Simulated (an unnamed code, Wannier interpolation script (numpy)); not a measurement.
# 1T TiTe2 monolayer: intrinsic spin Hall effect

Wanted: a Wannier model of 1T TiTe2 monolayer with spin–orbit coupling and its spin Hall conductivity.

Program: the unnamed code. Level of theory: PBE, plane waves, spinors with spin–orbit coupling; Wannier interpolation. Results are calculated unless marked as measured.

Most raw output is cut from this account.

**1. Set-up**

The cell holds 3 atoms: 1 Ti and 2 Te. Its edges and angles: a = 4.089 Å, b = 4.089 Å, c = 16.440 Å, α = 90.0°, β = 90.0°, γ = 120.0°. own sheet built from covalent radii, 13 A of vacuum; start for a relaxation. Vacuum lies along c.

 

**2. Coarse relaxation**

The built sheet is only a guess, so atoms and in-plane cell are relaxed first, cheaply: no spin–orbit coupling and a coarse mesh. The height of the cell is held.

Contents of input.yaml:

```yaml
crystal:
  lattice:
    - [4.08856, 0.0, 0.0]
    - [-2.04428, 3.540797, 0.0]
    - [0.0, 0.0, 16.44]
  atoms:
    - { symbol: Ti, position: [0.0, 0.0, 0.5] }
    - { symbol: Te, position: [0.33333333, 0.66666667, 0.60459154] }
    - { symbol: Te, position: [0.66666667, 0.33333333, 0.39540846] }
kpoints:
  mp_grid: { grid: [5, 5, 1] }
scf:
  occupations: { method: fermi_dirac, width: 0.05 }
  max_iter: 100
hamiltonian:
  xc: pbe
relax:
  adjacent_minimum: "off"
  f_tol: 0.05
  max_steps: 40
  cell: { fix: [c, alpha, beta] }
```

Run with:

```
> dft run input.yaml --threads 4 --pin off --max-ram 10240MiB --backend cpu --events-out ev --progress --plain --runs-dir out
```

Elapsed: 3.1 s, on 4 threads of Arm Neoverse V2, shared host; peak memory 0.52 GiB; 10 s of CPU time.

The steps of the relaxation:

| step | energy less that of the first step (eV) | largest force component (eV/Å) | pressure (GPa) | volume (Å³) |
| --- | --- | --- | --- | --- |
| 1 | 0.0000 | 0.7800 | -2.70 | 238.00 |
| 2 | -0.2808 | 0.7495 | 0.50 | 215.45 |
| 3 | -0.3718 | 0.1561 | 0.10 | 197.09 |
| 4 | -0.3873 | 0.0459 | -0.10 | 203.77 |
| 5 | -0.3876 | 0.0105 | 0.02 | 203.45 |
| 6* | -0.3859 | 0.0109 | 0.02 | 203.45 |

Relaxation steps marked * repeat the geometry before them on a plane-wave basis chosen anew for their cell, so energy and pressure can jump there.

The run keeps the 12 symmetry operations that it works with, so distortions that break them were not tested.

| cell as run | before | after | change |
| --- | --- | --- | --- |
| a (Å) | 4.089 | 3.780 | -7.5 % |
| b (Å) | 4.089 | 3.780 | -7.5 % |

The relaxed structure:

```cif
data_structure
_symmetry_space_group_name_H-M 'P 1'
_symmetry_Int_Tables_number 1
_cell_length_a 3.7802
_cell_length_b 3.7802
_cell_length_c 16.4400
_cell_angle_alpha 90.000
_cell_angle_beta 90.000
_cell_angle_gamma 120.000
_cell_volume 203.45
loop_
_atom_site_label
_atom_site_type_symbol
_atom_site_fract_x
_atom_site_fract_y
_atom_site_fract_z
_atom_site_occupancy
Ti1 Ti 0.00000 0.00000 0.50000 1
Te2 Te 0.33333 0.66667 0.60484 1
Te3 Te 0.66667 0.33333 0.39516 1
```

**3. Relaxation**

A finer mesh and a tighter force limit carry the relaxation on; a new start also renews the basis for the changed cell.

Contents of input.yaml:

```yaml
crystal:
  lattice:
    - [3.7801953102, 0.0, 0.0]
    - [-1.8900976551, 3.2737451699, 0.0]
    - [0.0, 0.0, 16.44]
  atoms:
    - { symbol: Ti, position: [0.0, 0.0, 0.5] }
    - { symbol: Te, position: [0.3333333333, 0.6666666667, 0.6048364108] }
    - { symbol: Te, position: [0.6666666667, 0.3333333333, 0.3951635892] }
kpoints:
  mp_grid: { grid: [7, 7, 1] }
scf:
  occupations: { method: fermi_dirac, width: 0.05 }
  max_iter: 100
hamiltonian:
  xc: pbe
relax:
  adjacent_minimum: "off"
  f_tol: 0.01
  max_steps: 60
  cell: { fix: [c, alpha, beta] }
```

It took 2.9 s on 4 threads; peak memory 0.51 GiB; 9.8 s of CPU time.

Relaxation path:

| step | energy less that of the first step (eV) | largest force component (eV/Å) | pressure (GPa) | volume (Å³) |
| --- | --- | --- | --- | --- |
| 1 | 0.0000 | 0.0504 | -0.01 | 203.45 |
| 2 | -0.0011 | 0.0736 | -0.16 | 201.36 |
| 3 | -0.0018 | 0.0108 | -0.04 | 201.29 |
| 4 | -0.0018 | 0.0003 | 0.00 | 200.96 |
| 5* | -0.0017 | 0.0003 | 0.00 | 200.96 |

Relaxation steps marked * repeat the geometry before them on a plane-wave basis chosen anew for their cell, so energy and pressure can jump there.

Forces are held to the 12 operations that the run works with; a distortion that breaks them can't arise in this run.

| cell as run | before | after | change |
| --- | --- | --- | --- |
| a (Å) | 3.780 | 3.757 | -0.6 % |
| b (Å) | 3.780 | 3.757 | -0.6 % |

The atoms that moved most (Å, along periodic axes as changes of fractional coordinates times the final cell, across vacuum about the mean position):

| atom | dx | dy | dz | length |
| --- | --- | --- | --- | --- |
| Te3 | 0.000 | 0.000 | -0.018 | 0.018 |
| Te2 | 0.000 | 0.000 | 0.018 | 0.018 |

The relaxed structure:

```
Ti Te
1.0
     3.75695    0.00000    0.00000
    -1.87847    3.25361    0.00000
     0.00000    0.00000   16.44000
Ti Te
1 2
Direct
  0.00000 0.00000 0.50000
  0.33333 0.66667 0.60596
  0.66667 0.33333 0.39404
```

**4. The state with spin–orbit coupling**

Without spin–orbit coupling the spin Hall conductivity of a non-magnetic crystal vanishes, so the run uses two-component states. It also sets the energy scale for the windows of the Wannier step. A path through the zone is solved too, as a test for the model.

Contents of input.yaml:

```yaml
crystal:
  lattice:
    - [3.7569475903, 0.0, 0.0]
    - [-1.8784737952, 3.2536120539, 0.0]
    - [0.0, 0.0, 16.44]
  atoms:
    - { symbol: Ti, position: [0.0, 0.0, 0.5] }
    - { symbol: Te, position: [0.3333333333, 0.6666666667, 0.6059576657] }
    - { symbol: Te, position: [0.6666666667, 0.3333333333, 0.3940423343] }
kpoints:
  mp_grid: { grid: [7, 7, 1] }
  band_path:
    path:
      - [0.0, 0.0, 0.0]
      - [0.5, 0.0, 0.0]
      - [0.3333333333, 0.3333333333, 0.0]
      - [0.0, 0.0, 0.0]
    npoints: 15
scf:
  occupations: { method: fermi_dirac, width: 0.05 }
  n_extra_bands: 14
  max_iter: 120
hamiltonian:
  xc: pbe
magnetization:
  noncollinear: true
  spin_orbit: true
output:
  write_bands: true
  eigenvalues: true
checkpoint:
  write: ck
```

Run time: 19 s. Hardware: 4 threads; peak memory 1.2 GiB; 76 s of CPU time.

Read from the output:

```
Fermi energy : 1.145 eV
```

The run, held to time reversal, converged; its Fermi energy lies at 1.15 eV on this program's zero.

**5. Topological invariants**

The run restarts from the converged density, follows the filled states over planes of the zone, and reads parities where the symmetry of the state allows it.

input.yaml, the sections that differ from step 4:

```yaml
kpoints:
  mp_grid: { grid: [7, 7, 1] }
checkpoint:
  read: ck
output:
  topological_invariants: true
# crystal, scf, hamiltonian, magnetization: as in step 4
```

Wall time 26 s (4 threads); peak memory 1.3 GiB; 97 s of CPU time.

Planes of the zone:

| normal | place | result |
| --- | --- | --- |
| b3 | centre | ν = 0 |

Odd-parity filled bands at the time-reversal-invariant points:

| k | odd bands |
| --- | --- |
| (0.0, 0.0, 0.0) | 20 |
| (0.0, 0.5, 0.0) | 24 |
| (0.5, 0.0, 0.0) | 24 |
| (0.5, 0.5, 0.0) | 24 |

The Z₂ index is 0: no edge states are protected by time reversal. But these bands overlap the next ones in energy by 0.52 eV, so the system conducts: the index belongs to the lowest 44 bands, and no quantised response follows.

**6. Overlaps and projections**

The dense sums are done on a tight-binding model made from this coarse mesh. The frozen window covers the Fermi energy, where the model has to be best; the outer window reaches high to give the trial orbitals states to project on.

Trial orbitals: Ti 4s, Ti 3d, Te 5s and Te 5p (28 spinor functions). The windows are counted from the Fermi energy of the run before: outer to 10.6 eV above it, frozen to 3.0 eV.

Changes to input.yaml since step 5:

```diff
@@ -23,2 +23,10 @@
 output:
-  topological_invariants: true
+  wannier:
+    kmesh: [4, 4, 1]
+    projections:
+      - { species: Ti, l: s, shell: 4 }
+      - { species: Ti, l: d, shell: 3 }
+      - { species: Te, l: s, shell: 5 }
+      - { species: Te, l: p, shell: 5 }
+    seedname: w
+    disentanglement: { window: [-10.95, 11.79], frozen_window: [-10.95, 4.15] }
```

Wall time 28 s (4 threads); peak memory 1.3 GiB; 1.8 min of CPU time.

The run warns that some states missed the solver's threshold; the test on the path below shows whether that reached the model.

The run wrote the overlaps, projections and energies for the next step.

**7. Berry-phase sums**

The spin Berry curvature peaks sharply where spin–orbit coupling splits states near the Fermi energy, so the sum is repeated on finer meshes, and a temperature smooths the occupation step.

A script picks the subspace from the projections, lowers the spread by a short descent, and takes spin and orbital operators from the orthonormalised projections. Pairs of states closer than 0.02 eV are damped in the spin and orbital sums (the key broadening serves the optics alone). Meshes are rounded to multiples of the Wannier mesh, and the results are averaged over the point group, which imposes its zeros and equalities. The tops of the windows are set anew from the energies on the Wannier mesh. The cell holds 16.4 Å along the normal, vacuum included. Logs give S/cm of that cell; tables and results give the sheet's conductance, and components with a current or field along the normal have no meaning.

Contents of berry.in:

```
seed = w
model = projections
fermi_energy = 1.14528
temperature = 100
threads = 4
electrons = 16
meshes = 52 52 1  108 108 1  160 160 1
reduce_mesh = true
outer_window = -10.95 11.71
frozen_window = -10.95 4.15
subspace_iterations = 15
spread_steps = 150
start = atomic
broadening = 0.05
bands_file = bands.tsv
path = 0 0 0  0.5 0 -0  0.33333333 0.33333333 -0  0 0 0
check_window = 1.5
```

Run with:

```
> python berry.py berry.in
```

Wall time 4.9 s (4 threads); peak memory 0.12 GiB; 12 s of CPU time.

Counting electrons on the dense mesh moves the Fermi energy by +62 meV from the typed one; the mesh and smearing of the self-consistent run and the miss of the model all enter. All sums of the script use the moved value.

The model follows the run's bands within 1.5 eV of the Fermi energy to 19 meV r.m.s. and 77 meV at worst, inside the 50 and 400 meV that were set as limits.

Wannier model against the run's bands. Electronic bands along the path, in eV, zero at the Fermi level of the self-consistent run; # counts the bands kept:

| point | #9 | #10 | #11 | #12 | #13 | #14 | #15 | #16 |
| --- | --- | --- | --- | --- | --- | --- | --- | --- |
| Γ | 0.46 | 0.46 | 0.46 | 0.46 | 0.55 | 0.55 | 0.84 | 0.84 |
| 0.47 of the way | -0.97 | -0.97 | -0.32 | -0.31 | 0.25 | 0.25 | 1.32 | 1.32 |
| M | -1.67 | -1.67 | -0.57 | -0.57 | -0.09 | -0.09 | 1.23 | 1.23 |
| 0.47 of the way | -1.92 | -1.91 | -1.61 | -1.59 | 0.58 | 0.58 | 1.28 | 1.28 |
| K | -1.90 | -1.90 | -1.82 | -1.80 | 1.13 | 1.13 | 1.20 | 1.21 |
| 0.47 of the way | -1.56 | -1.54 | -0.86 | -0.85 | 0.62 | 0.63 | 1.10 | 1.10 |
| Γ | 0.46 | 0.46 | 0.46 | 0.46 | 0.55 | 0.55 | 0.84 | 0.84 |

The same for DFT:

| point | #9 | #10 | #11 | #12 | #13 | #14 | #15 | #16 |
| --- | --- | --- | --- | --- | --- | --- | --- | --- |
| Γ | 0.46 | 0.46 | 0.46 | 0.46 | 0.55 | 0.55 | 0.84 | 0.84 |
| M | -1.67 | -1.67 | -0.57 | -0.57 | -0.09 | -0.09 | 1.23 | 1.23 |
| K | -1.89 | -1.89 | -1.84 | -1.84 | 1.09 | 1.09 | 1.21 | 1.21 |
| Γ | 0.46 | 0.46 | 0.46 | 0.46 | 0.55 | 0.55 | 0.84 | 0.84 |

On the meshes from coarse to fine the spin Hall component z:xy at 100 K reads 0.233, 0.220 and 0.208 (hbar/e) e²/h. The last step changes it by about 6 %, in the same direction as the step before and not much less, so it is still drifting.

T = 100 K, mesh [160, 160, 1]. The spin Hall conductivity, z:xy by shift of the Fermi energy, zero at the neutral filling:

| shift of the Fermi energy (eV) | spin Hall conductivity, z:xy ((hbar/e) e²/h) |
| --- | --- |
| -1.50 | 2.75 |
| -1.35 | 1.31 |
| -1.20 | 0.67 |
| -1.05 | 0.091 |
| -0.95 | -0.059 |
| -0.80 | -0.14 |
| -0.65 | 0.028 |
| -0.50 | 0.091 |
| -0.35 | 0.195 |
| -0.20 | 0.27 |
| -0.05 | 0.234 |
| 0.00 | 0.208 |
| 0.05 | 0.18 |
| 0.20 | 0.054 |
| 0.35 | -0.113 |
| 0.50 | -0.053 |
| 0.65 | -0.101 |
| 0.80 | -0.195 |
| 0.95 | -0.358 |
| 1.05 | -0.192 |
| 1.20 | -1.20 |
| 1.35 | -1.04 |
| 1.50 | 0.014 |

**8. Size in conductance quanta**

The log gives 49.0 (ħ/e) × S/cm for a cell 16.44 Å high. A sheet's conductance is that value times the height: 49.0 S/cm × 16.44×10⁻⁸ cm = 0.806×10⁻⁵ S. One quantum is e²/h = 3.874×10⁻⁵ S, so the sheet carries 0.208 (ħ/e) × e²/h, whatever the vacuum.

**9. Results**

```yaml
spin_hall_conductivity_z_xy_spin_current_field_at_100_k: 0.208 (hbar/e) e²/h
wannier_functions: 28, miss along the path 19 meV r.m.s. near the Fermi energy
direct_gap_above_the_lowest_44_bands: open
z_index_of_the_sheet: 0
```

The spin Hall conductivity z:xy is 0.208 (hbar/e) e²/h. Within ±1.0 eV this spin Hall component is largest in size, about -0.36, with the Fermi energy shifted by 0.95 eV, and it changes sign in that range; away from zero shift the mesh wasn't checked. The Z₂ index is 0: no edge states are protected by time reversal. But these bands overlap the next ones in energy by 0.52 eV, so the system conducts: the index belongs to the lowest 44 bands, and no quantised response follows. Only the intrinsic part is computed; wherever there are carriers, scattering adds side-jump and skew parts of either sign.

[Logs and program files are shortened in this print: banners, set-up blocks, solver, clock and traceback lines can be left out without a mark of their own.]

[Logs are printed without paths, hosts, clocks, repeated set-up lines and the standing remarks that a program may print on its own settings, such as how far it seeks lower states.]

[Hosts, paths, dates, database ids (printed as entryN), source tags and the programs' standing remarks are cut or masked in the printed files.]

[Where a cell is said to come from a database of computed structures, the database is the Materials Project.]

[Lattice constants of own cells that a recipe calls measured were typed without a cited source.]
